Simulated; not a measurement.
# One crystal, many levels of theory: SnGe (honeycomb monolayer)

Wanted: a ladder of band gaps for SnGe (honeycomb monolayer), cheapest first.

Calculated with an electronic-structure code; density functionals, hybrids and G0W0, plane waves, PAW.

**1. Starting point**

The cell holds 2 atoms: 1 Sn and 1 Ge. Cell: a = 4.302 Å, b = 4.302 Å, c = 24.700 Å, α = 90.0°, β = 90.0°, γ = 120.0°. Vacuum lies along c.

The structure was relaxed with PBEsol. The runs that relaxed it are not among those shown. The Coulomb interaction is cut off across the vacuum.

**2. PBEsol on the 6×6×1 mesh**

The cheap functional maps the bands first; the places of the edges decide which points the dearer methods must see.

This step: DFT, PBEsol, plane waves, PAW; PAW set soft_1.

input.yaml

```yaml
crystal:
  lattice:
    - [4.3015682182, 0.0, 0.0]
    - [-2.1507841091, 3.725267353, 0.0]
    - [0.0, 0.0, 24.7]
  atoms:
    - { symbol: Sn, position: [0.3333333333, 0.6666666667, 0.484847451] }
    - { symbol: Ge, position: [0.6666666667, 0.3333333333, 0.515152549] }
  periodic: [true, true, false]
kpoints:
  mp_grid: { grid: [6, 6, 1] }
  band_path:
    path:
      - [0, 0, 0]
      - [0.5, 0, 0]
      - [0.3333333333333, 0.3333333333333, 0]
      - [0, 0, 0]
    npoints: 10
hamiltonian:
  xc: pbesol
  pseudopotentials: { kind: paw, paw: { folder: soft_1 }, xc_functional: pbe }
scf:
  occupations: { method: fermi_dirac, width: 0.02 }
  n_extra_bands: 4
output:
  eigenvalues: true
  write_density: true
  write_potential: true
  elf: true
  volumetric_format: npy
```

Command:

```sh
$ dft run input.yaml --threads 8 --pin off --max-ram 17510MiB --backend cpu --events-out ev --progress --plain --runs-dir out
```

Numbers of over 12 decimals in the logs are rounded to 6 here.

Output:

```text
scf.n_extra_bands = 4 over 14 filled bands (N_el = 28.0): the run solves 18 bands
Engine: dft, aarch64-unknown-linux-gnu
Pseudopotentials: kind: paw
Pseudopotential: Sn, paw, valence charge 14, recommended cutoff 420 eV (normal), soft_1/Sn.paw
Pseudopotential: Ge, paw, valence charge 14, recommended cutoff 420 eV (normal), soft_1/Ge.paw
Functional definition: PBEsol
  exchange = pbesol_x
  correlation = pbesol_c
Crystal: 2 atoms, lattice volume = 395.805 Å³
Basis set: ecut = 420 eV, 7673 PW (Γ)
Bands: 18, of which v1, the nominal top of the filled ones, is band 14 counted from 1 (13 counted from 0)
Symmetry: 6 space group operations
Space group: P3m1 (ITA 156), of the structure as read, at distance tolerance 7.3e-5 Å
k-points: 7 of 36 (time reversal used)
Non-local potential: Sn, projectors of the file, l = 0: 2, l = 1: 2, l = 2: 2, l = 3: 1
Non-local potential: Ge, projectors of the file, l = 0: 2, l = 1: 2, l = 2: 3, l = 3: 1
PAW form: soft (Blöchl's): semilocal exchange-correlation on the pseudo side does not see the compensation charge
PAW frozen core: Sn, regenerated for the run's functional, and the local potential with it (the file was generated under x = pbe(κ = 0.804, μ = 0.219515), c = pbe(β = 0.066725))
PAW frozen core: Ge, regenerated for the run's functional, and the local potential with it (the file was generated under x = pbe(κ = 0.804, μ = 0.219515), c = pbe(β = 0.066725))
PAW one-centre angular grid: Sn, 590 points (default); XC on 64 Gauss nodes
PAW one-centre angular grid: Ge, 590 points (default); XC on 64 Gauss nodes
Initial density: superposition of atomic densities (neutral atoms: chi_scale 0, normalization atom)
Initial wavefunctions: pseudopotential atomic-orbital guess
Functional: x = pbesol(κ = 0.804, μ = 0.123457), c = pbesol(β = 0.046)
iter 1 solved again at ethr=2.79e-3 eV; its pass at ethr=3.10e-3 eV (dr2=7.80e-1 eV) is discarded
SCF iter   1: F=—  HF=-10202.365885 eV  |F-HF|=—  |Δ(HF+E_count)|=         —  Δρ=1.06e-2  dr2=7.92e-1  ethr=2.79e-3  ⟨swp⟩=1.0  Hψ=1117  notcnv=0
preconditioner: auto → Resta (q_TF=auto, 1.755 Å⁻¹)  ε∞=1.4  [insulator: Δε(μ)=0.354 eV  Ē_g=8.114 eV  σ=0.020 eV  W_gap=1.00  n_scr=30 (ndim 8)  ℏωp=5.3 eV  f_vac=0.777  D(μ)=0.00/eV (n_scr^D=0)  ε∞_Penn≈1.4  vacuum switching on, ρ_ref=4.8e-3 e/Å³]
SCF iter   2: F=—  HF=-10202.211219 eV  |F-HF|=—  |Δ(HF+E_count)|=   1.55e-1  Δρ=5.62e-3  dr2=3.74e-1  ethr=2.79e-3  ⟨swp⟩=4.1  Hψ=282  notcnv=0
preconditioner: auto → LDOS  [metal: Δε(μ)=0.022 eV  Ē_g=7.881 eV  σ=0.020 eV  W_gap=0.27  n_scr=30 (ndim 8)  ℏωp=5.3 eV  f_vac=0.783  D(μ)=2.58/eV (n_scr^D=8)  β→1.0]
SCF iter   3: F=—  HF=-10202.149654 eV  |F-HF|=—  |Δ(HF+E_count)|=   6.16e-2  Δρ=1.87e-3  dr2=3.51e-2  ethr=1.34e-3  ⟨swp⟩=3.0  Hψ=211  notcnv=0
SCF iter   4: F=—  HF=-10202.149204 eV  |F-HF|=—  |Δ(HF+E_count)|=   4.50e-4  Δρ=4.75e-4  dr2=7.97e-4  ethr=1.25e-4  ⟨swp⟩=5.0  Hψ=309  notcnv=0
SCF iter   5: F=—  HF=-10202.149298 eV  |F-HF|=—  |Δ(HF+E_count)|=   9.43e-5  Δρ=2.36e-4  dr2=2.02e-4  ethr=2.85e-6  ⟨swp⟩=3.1  Hψ=310  notcnv=0
SCF iter   6: F=—  HF=-10202.149163 eV  |F-HF|=—  |Δ(HF+E_count)|=   1.35e-4  Δρ=9.17e-5  dr2=3.91e-5  ethr=7.21e-7  ⟨swp⟩=2.6  Hψ=259  notcnv=0
SCF iter   7: F=—  HF=-10202.149104 eV  |F-HF|=—  |Δ(HF+E_count)|=   5.95e-5  Δρ=1.89e-5  dr2=2.28e-6  ethr=1.40e-7  ⟨swp⟩=2.6  Hψ=247  notcnv=0
SCF iter   8: F=—  HF=-10202.149104 eV  |F-HF|=—  |Δ(HF+E_count)|=   1.16e-7  Δρ=4.86e-6  dr2=1.75e-7  ethr=8.15e-9  ⟨swp⟩=2.7  Hψ=248  notcnv=0
SCF iter   9: F=-10202.149104 eV  HF=-10202.149104 eV  |F-HF|=1.21e-9  |Δ(HF+E_count)|=   4.45e-8  Δρ=9.46e-7  dr2=4.81e-9  ethr=3.57e-10  ⟨swp⟩=7.4  Hψ=515  notcnv=0
SCF 1 converged in 9 iterations: F = -10202.149104 eV  dr2 = 4.81e-9
[...]
NSCF: frozen V_eff on 31 k-points
WARN: The output density's exchange-correlation potential varies sharply where the density is thin. Do not read a vacuum level from v_tot or v_xc, or from such a field of the output density. On a cell that repeats whose density bears no net charge and no dipole along the vacuum's axis use v_es (v_loc + v_h of the components); under efield.dipole_correction with no amplitude use v_es + v_field, which holds any externa [...]
SCF converged after 9 iterations
Free energy (F): -10202.149104 eV
Harris-Foulkes:  -10202.149104 eV  (|F-HF|=1.21e-9)
Internal energy: -10202.148919 eV  (E = F + TS)
E sigma→0 (E₀):  -10202.149011 eV
Entropy (-TS):   -0.000185 eV (-0.093 meV/atom)
Fermi energy:    -4.402130 eV
--- Per-component energies (eV) ---
  E_band       = -614.131461
  E_kinetic    = 259.474601
  E_local      = -27592.190780  (includes V_loc(G=0)·N_el)
  E_nonlocal   = 364.310827
  E_hartree    = 13554.445163
  E_xc         = -194.388648
  E_vxc        = -143.527960  (∫ρ·V_xc dr)
  E_paw        = -6265.946302  (= ΣΔE_a)
  E_vpaw       = -611.086609  (= ΣTr[D̂ρ^β])
  E_aug_tail   = 0.000309  (compensation charges beyond the density's cutoff)
  E_ewald      = 9670.943134
  E_core_change = 1.202777  (= ΣΔE_core)
  E_smearing   = -0.000185  (= −TS)
  E_closure    = 0.000000  (closes the sum)
  Σ components = -10202.149104   (vs F -10202.149104, Δ=0.00e0)
--- Band table (eV; the first three rows and the last of 7) ---
  k-point 0: bands = [... 10 lower, -14.8112, -7.7138, -4.7078, -4.7078, -4.0230, -2.1571, -0.7435, -0.7435]
  k-point 1: bands = [... 10 lower, -14.5394, -8.1461, -6.2083, -5.1978, -2.6422, -2.1067, -0.6544, 0.0925]
  k-point 2: bands = [... 10 lower, -13.7690, -9.9229, -6.0210, -5.8827, -3.1609, -2.4539, 0.0001, 0.9666]
  k-point 6: bands = [... 10 lower, -12.4489, -11.5683, -7.7224, -4.5012, -4.3030, -0.3598, 1.1202, 1.1802]
```

The job ended after 2.4 s (8 threads of Arm Neoverse V2, shared host; peak memory 0.64 GiB).

Numbers from this step:

```yaml
filled_bands: 14
gap: 0.1982 eV
valence_top_at: K
conduction_bottom_at: K
least_direct_gap: 0.1982 eV
cell_height: 24.7 Å
thickness_between_outer_atoms: 0.7485 Å
ionisation_potential_top_face: 4.649 eV
electron_affinity_top_face: 4.451 eV
```

The gap is direct, at (0.333, 0.333, 0.000).

**3. PBEsol+SOC on the 6×6×1 mesh**

The many-body steps leave out spin-orbit coupling, so its effect is taken from a two-component run, with twice the bands.

This step: DFT, PBEsol with spin-orbit coupling, plane waves, PAW; PAW set soft_1.

input.yaml, as its differences from that of step 2:

```diff
@@ -20,6 +20,9 @@
   xc: pbesol
-  pseudopotentials: { kind: paw, paw: { folder: soft_1 }, xc_functional: pbe }
+  pseudopotentials: { kind: paw_fr, paw: { folder: soft_1 }, xc_functional: pbe }
 scf:
   occupations: { method: fermi_dirac, width: 0.02 }
-  n_extra_bands: 4
+  n_extra_bands: 8
+magnetization:
+  noncollinear: true
+  spin_orbit: true
 output:
```

Output:

```text
[...]
non-collinear run that drives no moment, with spin-orbit: no starting moment large enough to seed its density (crystal.atoms[].spin), no starting occupations that ask for one, no magnetisation constraint and no magnetic field, so the semilocal B_xc is pinned to zero
Crystal: 2 atoms, lattice volume = 395.805 Å³
Basis set: ecut = 420 eV, 7673 PW (Γ)
Bands: 36, of which v1, the nominal top of the filled ones, is band 28 counted from 1 (27 counted from 0)
Symmetry: 6 space group operations + 6 with time reversal
[...]
k-points: 7 of 36 (time reversal used)
Projection manifold: j_resolved (fully-relativistic pseudo-atomic orbitals)
[...]
SCF iter   1: F=—  HF=-10204.559940 eV  |F-HF|=—  |Δ(HF+E_count)|=         —  Δρ=1.05e-2  dr2=7.79e-1  dr2_m=0.00e0 (ungated)  ethr=2.72e-3  |M|=0.00e0 ∫|m|=0.00e0 μB  |m|>n=0.0e0 m-floor=0.0e0 τ_xc=0.0e0  β_m=0.30  ⟨swp⟩=1.3  Hψ=2213  notcnv=0
[...]
SCF converged after 8 iterations
Magnetization: |M| = 0.0000 μB,  M = (+0.0000, +0.0000, +0.0000) μB
Absolute magnetization: 0.0000 μB (∫|m|)
  site 0: m = (+0.0000, +0.0000, +0.0000) μB, |m| = 0.0000 μB  (R = 1.07 Å)
  site 1: m = (+0.0000, +0.0000, +0.0000) μB, |m| = 0.0000 μB  (R = 1.07 Å)
Free energy (F): -10204.346613 eV
[...]
Internal energy: -10204.346392 eV  (E = F + TS)
E sigma→0 (E₀):  -10204.346503 eV
Entropy (-TS):   -0.000221 eV (-0.111 meV/atom)
Fermi energy:    -4.396215 eV
[...]
--- Band table (eV; the first three rows and the last of 7) ---
  k-point 0: bands = [... 24 lower, -4.8859, -4.8859, -4.5580, -4.5580, -4.0221, -4.0221, -2.1522, -2.1522, ... 4 higher]
  k-point 1: bands = [... 24 lower, -6.2787, -6.1695, -5.2142, -5.1951, -2.6559, -2.6489, -2.1372, -2.0679, ... 4 higher]
  k-point 2: bands = [... 24 lower, -6.1043, -5.9968, -5.8972, -5.8470, -3.2002, -3.1257, -2.4648, -2.4410, ... 4 higher]
  k-point 6: bands = [... 24 lower, -7.7915, -7.6727, -4.5504, -4.4764, -4.3108, -4.2895, -0.3684, -0.3468, ... 4 higher]
  ° read free of the cell's end (the report's vacuum.weakly_bound_levels)
```

Wall time 12 s (8 threads); peak memory 1.7 GiB.

This step gave:

- filled bands: 28
- gap: 0.1656 eV
- valence top at: K
- conduction bottom at: K
- least direct gap: 0.1656 eV
- cell height: 24.7 Å
- thickness between outer atoms: 0.7485 Å
- ionisation potential (top face): 4.620 eV
- electron affinity (top face): 4.455 eV

The gap stands −0.03 eV against PBEsol.

**4. r2SCAN on the 6×6×1 mesh**

The meta-GGA depends on the orbitals through the kinetic-energy density, which usually opens the gap somewhat.

This step: DFT, r2SCAN, plane waves, PAW; PAW set soft_1.

input.yaml

```yaml
crystal:
  lattice:
    - [4.3015682182, 0.0, 0.0]
    - [-2.1507841091, 3.725267353, 0.0]
    - [0.0, 0.0, 24.7]
  atoms:
    - { symbol: Sn, position: [0.3333333333, 0.6666666667, 0.484847451] }
    - { symbol: Ge, position: [0.6666666667, 0.3333333333, 0.515152549] }
  periodic: [true, true, false]
kpoints:
  mp_grid: { grid: [6, 6, 1] }
  band_path:
    path: [[0.0, 0.0, 0.0], [0.5, 0.0, 0.0], [0.3333333333, 0.3333333333, 0.0]]
    npoints: 1
hamiltonian:
  xc: r2scan
  pseudopotentials: { kind: paw, paw: { folder: soft_1 } }
scf:
  occupations: { method: fixed }
  n_extra_bands: 4
output:
  eigenvalues: true
```

Output:

```text
[...]
Crystal: 2 atoms, lattice volume = 395.805 Å³
Basis set: ecut = 500 eV, 10069 PW (Γ), exchange–correlation on 128×128×768 points (64 copies of the dense FFT grid, shifted against one another)
Bands: 18, of which v1, the nominal top of the filled ones, is band 14 counted from 1 (13 counted from 0)
Symmetry: 6 space group operations
[...]
k-points: 7 of 36 (time reversal used)
[...]
Fermi energy:    -4.592817 eV
[...]
--- Band table (eV; the first three rows and the last of 7) ---
  k-point 0: bands = [... 10 lower, -15.3171, -7.8893, -4.8379, -4.8379, -3.7449, -2.0123, -0.5695, -0.5695]
  k-point 1: bands = [... 10 lower, -15.0310, -8.2871, -6.3651, -5.3475, -2.4384, -1.9568, -0.3738, 0.2870]
  k-point 2: bands = [... 10 lower, -14.2207, -10.1461, -6.1755, -6.0650, -3.0617, -2.2694, 0.3078, 1.2009]
  k-point 6: bands = [... 10 lower, -12.8503, -11.8582, -7.9358, -4.5928, -4.3472, -0.1025, 1.4886, 1.5896]
[key lines of the parts left out:]
SCF converged after 8 iterations
Free energy (F): -10340.426610 eV
```

It took 3.3 s on 8 threads; peak memory 1.3 GiB.

Numbers from this step:

| Property | Result |
| --- | --- |
| gap | 0.2456 eV |
| valence top at | K |
| conduction bottom at | K |
| least direct gap | 0.2456 eV |
| ionisation potential (top face) | 4.767 eV |
| electron affinity (top face) | 4.522 eV |

The gap stands +0.05 eV against PBEsol.

**5. HSE06 on the 3×3×1 mesh**

The screened hybrid is the usual rung above semilocal functionals: a quarter of exact exchange, cut off beyond a few ångström.

This step: DFT, HSE06, plane waves, PAW; PAW set soft_1.

input.yaml, as its differences from that of step 4:

```diff
@@ -10,3 +10,3 @@
 kpoints:
-  mp_grid: { grid: [6, 6, 1] }
+  mp_grid: { grid: [3, 3, 1] }
   band_path:
@@ -15,3 +15,3 @@
 hamiltonian:
-  xc: r2scan
+  xc: hse06
   pseudopotentials: { kind: paw, paw: { folder: soft_1 } }
@@ -20,2 +20,3 @@
   n_extra_bands: 4
+  convergence: { dr2_threshold: 1.0e-10 }
 output:
```

Output:

```text
[...]
davidson cushion auto → on  (no smearing: the cushion is to keep the highest requested band from converging to the state above it; pin scf.eigensolver.cushion to override)
Crystal: 2 atoms, lattice volume = 395.805 Å³
Basis set: ecut = 420 eV, 7673 PW (Γ)
Bands: 18, of which v1, the nominal top of the filled ones, is band 14 counted from 1 (13 counted from 0)
Symmetry: 6 space group operations
[...]
k-points: 3 of 9 (time reversal used)
[...]
Internal energy: -10322.683914 eV  (E = F + TS)
E sigma→0 (E₀):  -10322.683914 eV
Fermi energy:    -4.499385 eV
[...]
--- Band table (eV) ---
  k-point 0: bands = [... 10 lower, -16.0019, -8.0881, -4.9945, -4.9945, -3.4541, -1.9224, -0.2387, -0.2375]
  k-point 1: bands = [... 10 lower, -14.8315, -10.5193, -6.2487, -6.2268, -2.7893, -2.0127, 0.1470, 0.9968]
  k-point 2: bands = [... 10 lower, -13.3108, -12.4171, -8.1731, -4.4994, -4.1478, -0.0158, 1.6700, 1.9005]
  the weakly bound empty levels are not read free of the cell's end (exact_exchange)
[key lines of the parts left out:]
Free energy (F): -10322.683914 eV
```

It took 14 s on 8 threads; peak memory 0.98 GiB.

Numbers from this step:

```yaml
gap: 0.3516 eV
valence_top_at: K
conduction_bottom_at: K
least_direct_gap: 0.3516 eV
ionisation_potential_top_face: 4.788 eV
electron_affinity_top_face: 4.437 eV
```

The gap stands +0.15 eV against PBEsol.

**6. PBE0 on the 3×3×1 mesh**

PBE0 differs from HSE06 by long-range exchange, so the pair shows what that tail is worth.

This step: DFT, PBE0, plane waves, PAW; PAW set soft_1.

input.yaml, as its differences from that of step 5:

```diff
@@ -15,3 +15,3 @@
 hamiltonian:
-  xc: hse06
+  xc: pbe0
   pseudopotentials: { kind: paw, paw: { folder: soft_1 } }
@@ -20,4 +20,7 @@
   n_extra_bands: 4
-  convergence: { dr2_threshold: 1.0e-10 }
 output:
   eigenvalues: true
+  write_density: true
+  write_potential: true
+  elf: true
+  volumetric_format: npy
```

Output:

```text
[...]
Crystal: 2 atoms, lattice volume = 395.805 Å³
Basis set: ecut = 420 eV, 7673 PW (Γ)
Bands: 18, of which v1, the nominal top of the filled ones, is band 14 counted from 1 (13 counted from 0)
Symmetry: 6 space group operations
[...]
k-points: 3 of 9 (time reversal used)
[...]
Internal energy: -10321.915962 eV  (E = F + TS)
E sigma→0 (E₀):  -10321.915962 eV
Fermi energy:    -4.817822 eV
[...]
--- Band table (eV) ---
  k-point 0: bands = [... 10 lower, -16.4394, -8.5131, -5.3530, -5.3530, -3.1171, -1.5884, -0.0982, 0.1266]
  k-point 1: bands = [... 10 lower, -15.2669, -10.9277, -6.6197, -6.5878, -2.4554, -1.6684, 0.4363, 1.1689]
  k-point 2: bands = [... 10 lower, -13.7424, -12.8409, -8.5579, -4.8178, -3.8454, 0.3281, 2.0088, 2.2773]
  the weakly bound empty levels are not read free of the cell's end (exact_exchange)
[key lines of the parts left out:]
Free energy (F): -10321.915962 eV
```

It took 14 s on 8 threads; peak memory 0.98 GiB; 78 s of CPU time.

This step gave:

```yaml
gap: 0.9724 eV
valence_top_at: K
conduction_bottom_at: K
least_direct_gap: 0.9724 eV
ionisation_potential_top_face: 5.111 eV
electron_affinity_top_face: 4.139 eV
```

The gap stands +0.77 eV against PBEsol.

(Part 1 of 2 ends here.)

[Paths, hosts, dates, memory and timing lines, banners, echoed tables and standing remarks are left out of the program output.]

[Logs are printed without paths, hosts, clocks, repeated set-up lines and the standing remarks that a program may print on its own settings, such as how far it seeks lower states.]

[Runs of the session that timed out or met a known fault of the program may be left out.]

[Cells called generated may have been cut or substituted from an entry of the Crystallography Open Database or the Materials Project.]

[Hosts, paths, dates, database ids (printed as entryN), source tags and the programs' standing remarks are cut or masked in the printed files.]
